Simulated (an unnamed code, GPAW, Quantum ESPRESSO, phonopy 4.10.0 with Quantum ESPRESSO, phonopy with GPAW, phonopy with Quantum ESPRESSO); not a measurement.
Below: the phonon branches of BeH2, space group P-3m1.

Computed with phonopy 4.10.0 with Quantum ESPRESSO 7.5: DFT LDA, plane waves, GBRV ultrasoft pseudopotentials. Settings: X LDA, P GBRV ultrasoft, cutoff 45 Ry, smearing width 0.002 Ry, 5×5×3 k-mesh, own relaxed cell on, 2×2×2 supercell, displacement 0.02 Å, n displaced cells 3.

Phonopy, no LO-TO term. The phonon branches at the labelled points (cm⁻¹):

```tsv
point	branch 1	branch 2	branch 3	branch 4	branch 5	branch 6	branch 7	branch 8	branch 9
Γ	0	0	0	771	771	1308	1308	1309	1380
halfway	221	297	524	905	1044	1226	1258	1344	1361
M	319	355	706	1065	1138	1191	1213	1355	1420
halfway	325	442	669	1102	1133	1199	1253	1342	1394
K	336	577	577	1150	1150	1167	1323	1323	1352
halfway	233	367	552	951	1087	1208	1272	1343	1346
Γ	0	0	0	771	771	1308	1308	1309	1380
halfway	48	48	112	782	782	1305	1305	1334	1385
A	67	67	158	794	794	1302	1302	1372	1376
halfway	259	300	520	919	1052	1249	1264	1341	1364
L	329	351	698	1071	1161	1178	1204	1365	1420
halfway	330	437	661	1106	1145	1193	1249	1351	1392
H	333	569	569	1152	1152	1169	1330	1330	1342
halfway	263	367	548	963	1092	1241	1262	1343	1349
A	67	67	158	794	794	1302	1302	1372	1376
jump to L	329	351	698	1071	1161	1178	1204	1365	1420
halfway	324	353	702	1068	1149	1185	1209	1360	1420
M	319	355	706	1065	1138	1191	1213	1355	1420
jump to H	333	569	569	1152	1152	1169	1330	1330	1342
halfway	334	573	573	1151	1151	1168	1326	1326	1347
K	336	577	577	1150	1150	1167	1323	1323	1352
```

The phonon branches as a text plot (rows in cm⁻¹):

```
   1391 |*** ********       ********** ********       *******
   1332 |************************* *******  ************  *******
   1272 | ****     **   *******   *****      **   *******
   1213 |    *******     **            *******    ***    ****
   1154 |     ************              ************     ********
   1095 |    *   ***   *  *            *   ***   *  *    ***
   1036 |      **       *                **       **        *
    976 |   * *          ***          ***           **
    917 |  * *                       *                *
    858 |  **              **       ***              ***
    799 |**                 *********                  **
    740 |
    681 |      *****                     ****            ****
    621 |     *     * ****              *    ** ***
    562 |    *       **   *            *       **  **        ****
    503 |           *  *                      *  *
    444 |   *      *    *  *          *      *    *  *
    385 |  *     **      **          *      *      **
    325 |    ***********    *          ************   *  ********
    266 |   ***         ** *          **           *** *
    207 | ***             * **      **               ***
    148 | **               ****  ****                  **
     89 |**                  ** * **                    *
     30 |*                    ****
         Γ       M   K        Γ   A       L    H       A|L M|H  K
```

Question: Read off the main features.

With 3 atoms in the cell there are 9 branches, three of them acoustic and zero at Γ. The masses differ by a factor of 8.9 (Be against H): the 6 top branches, three for each H, split off, and on this path no mode lies between 706 and 771 cm⁻¹. The highest branch reaches 1420 cm⁻¹ on this path, at M. No branch goes imaginary on this path.

The run (Quantum ESPRESSO, forces on displaced supercells, LDA, BeH2, 3 atoms in the unit cell, k-mesh 5×5×3, supercell 2×2×2) took 1.8 min on 4 threads of Arm Neoverse V1, shared host.

[Host names and launcher messages were left out of these logs when they were recorded.]

[Logs are printed without paths, hosts, clocks, repeated set-up lines and the standing remarks that a program may print on its own settings, such as how far it seeks lower states.]

[Hosts, paths, dates, database ids (printed as entryN), source tags and the programs' standing remarks are cut or masked in the printed files.]
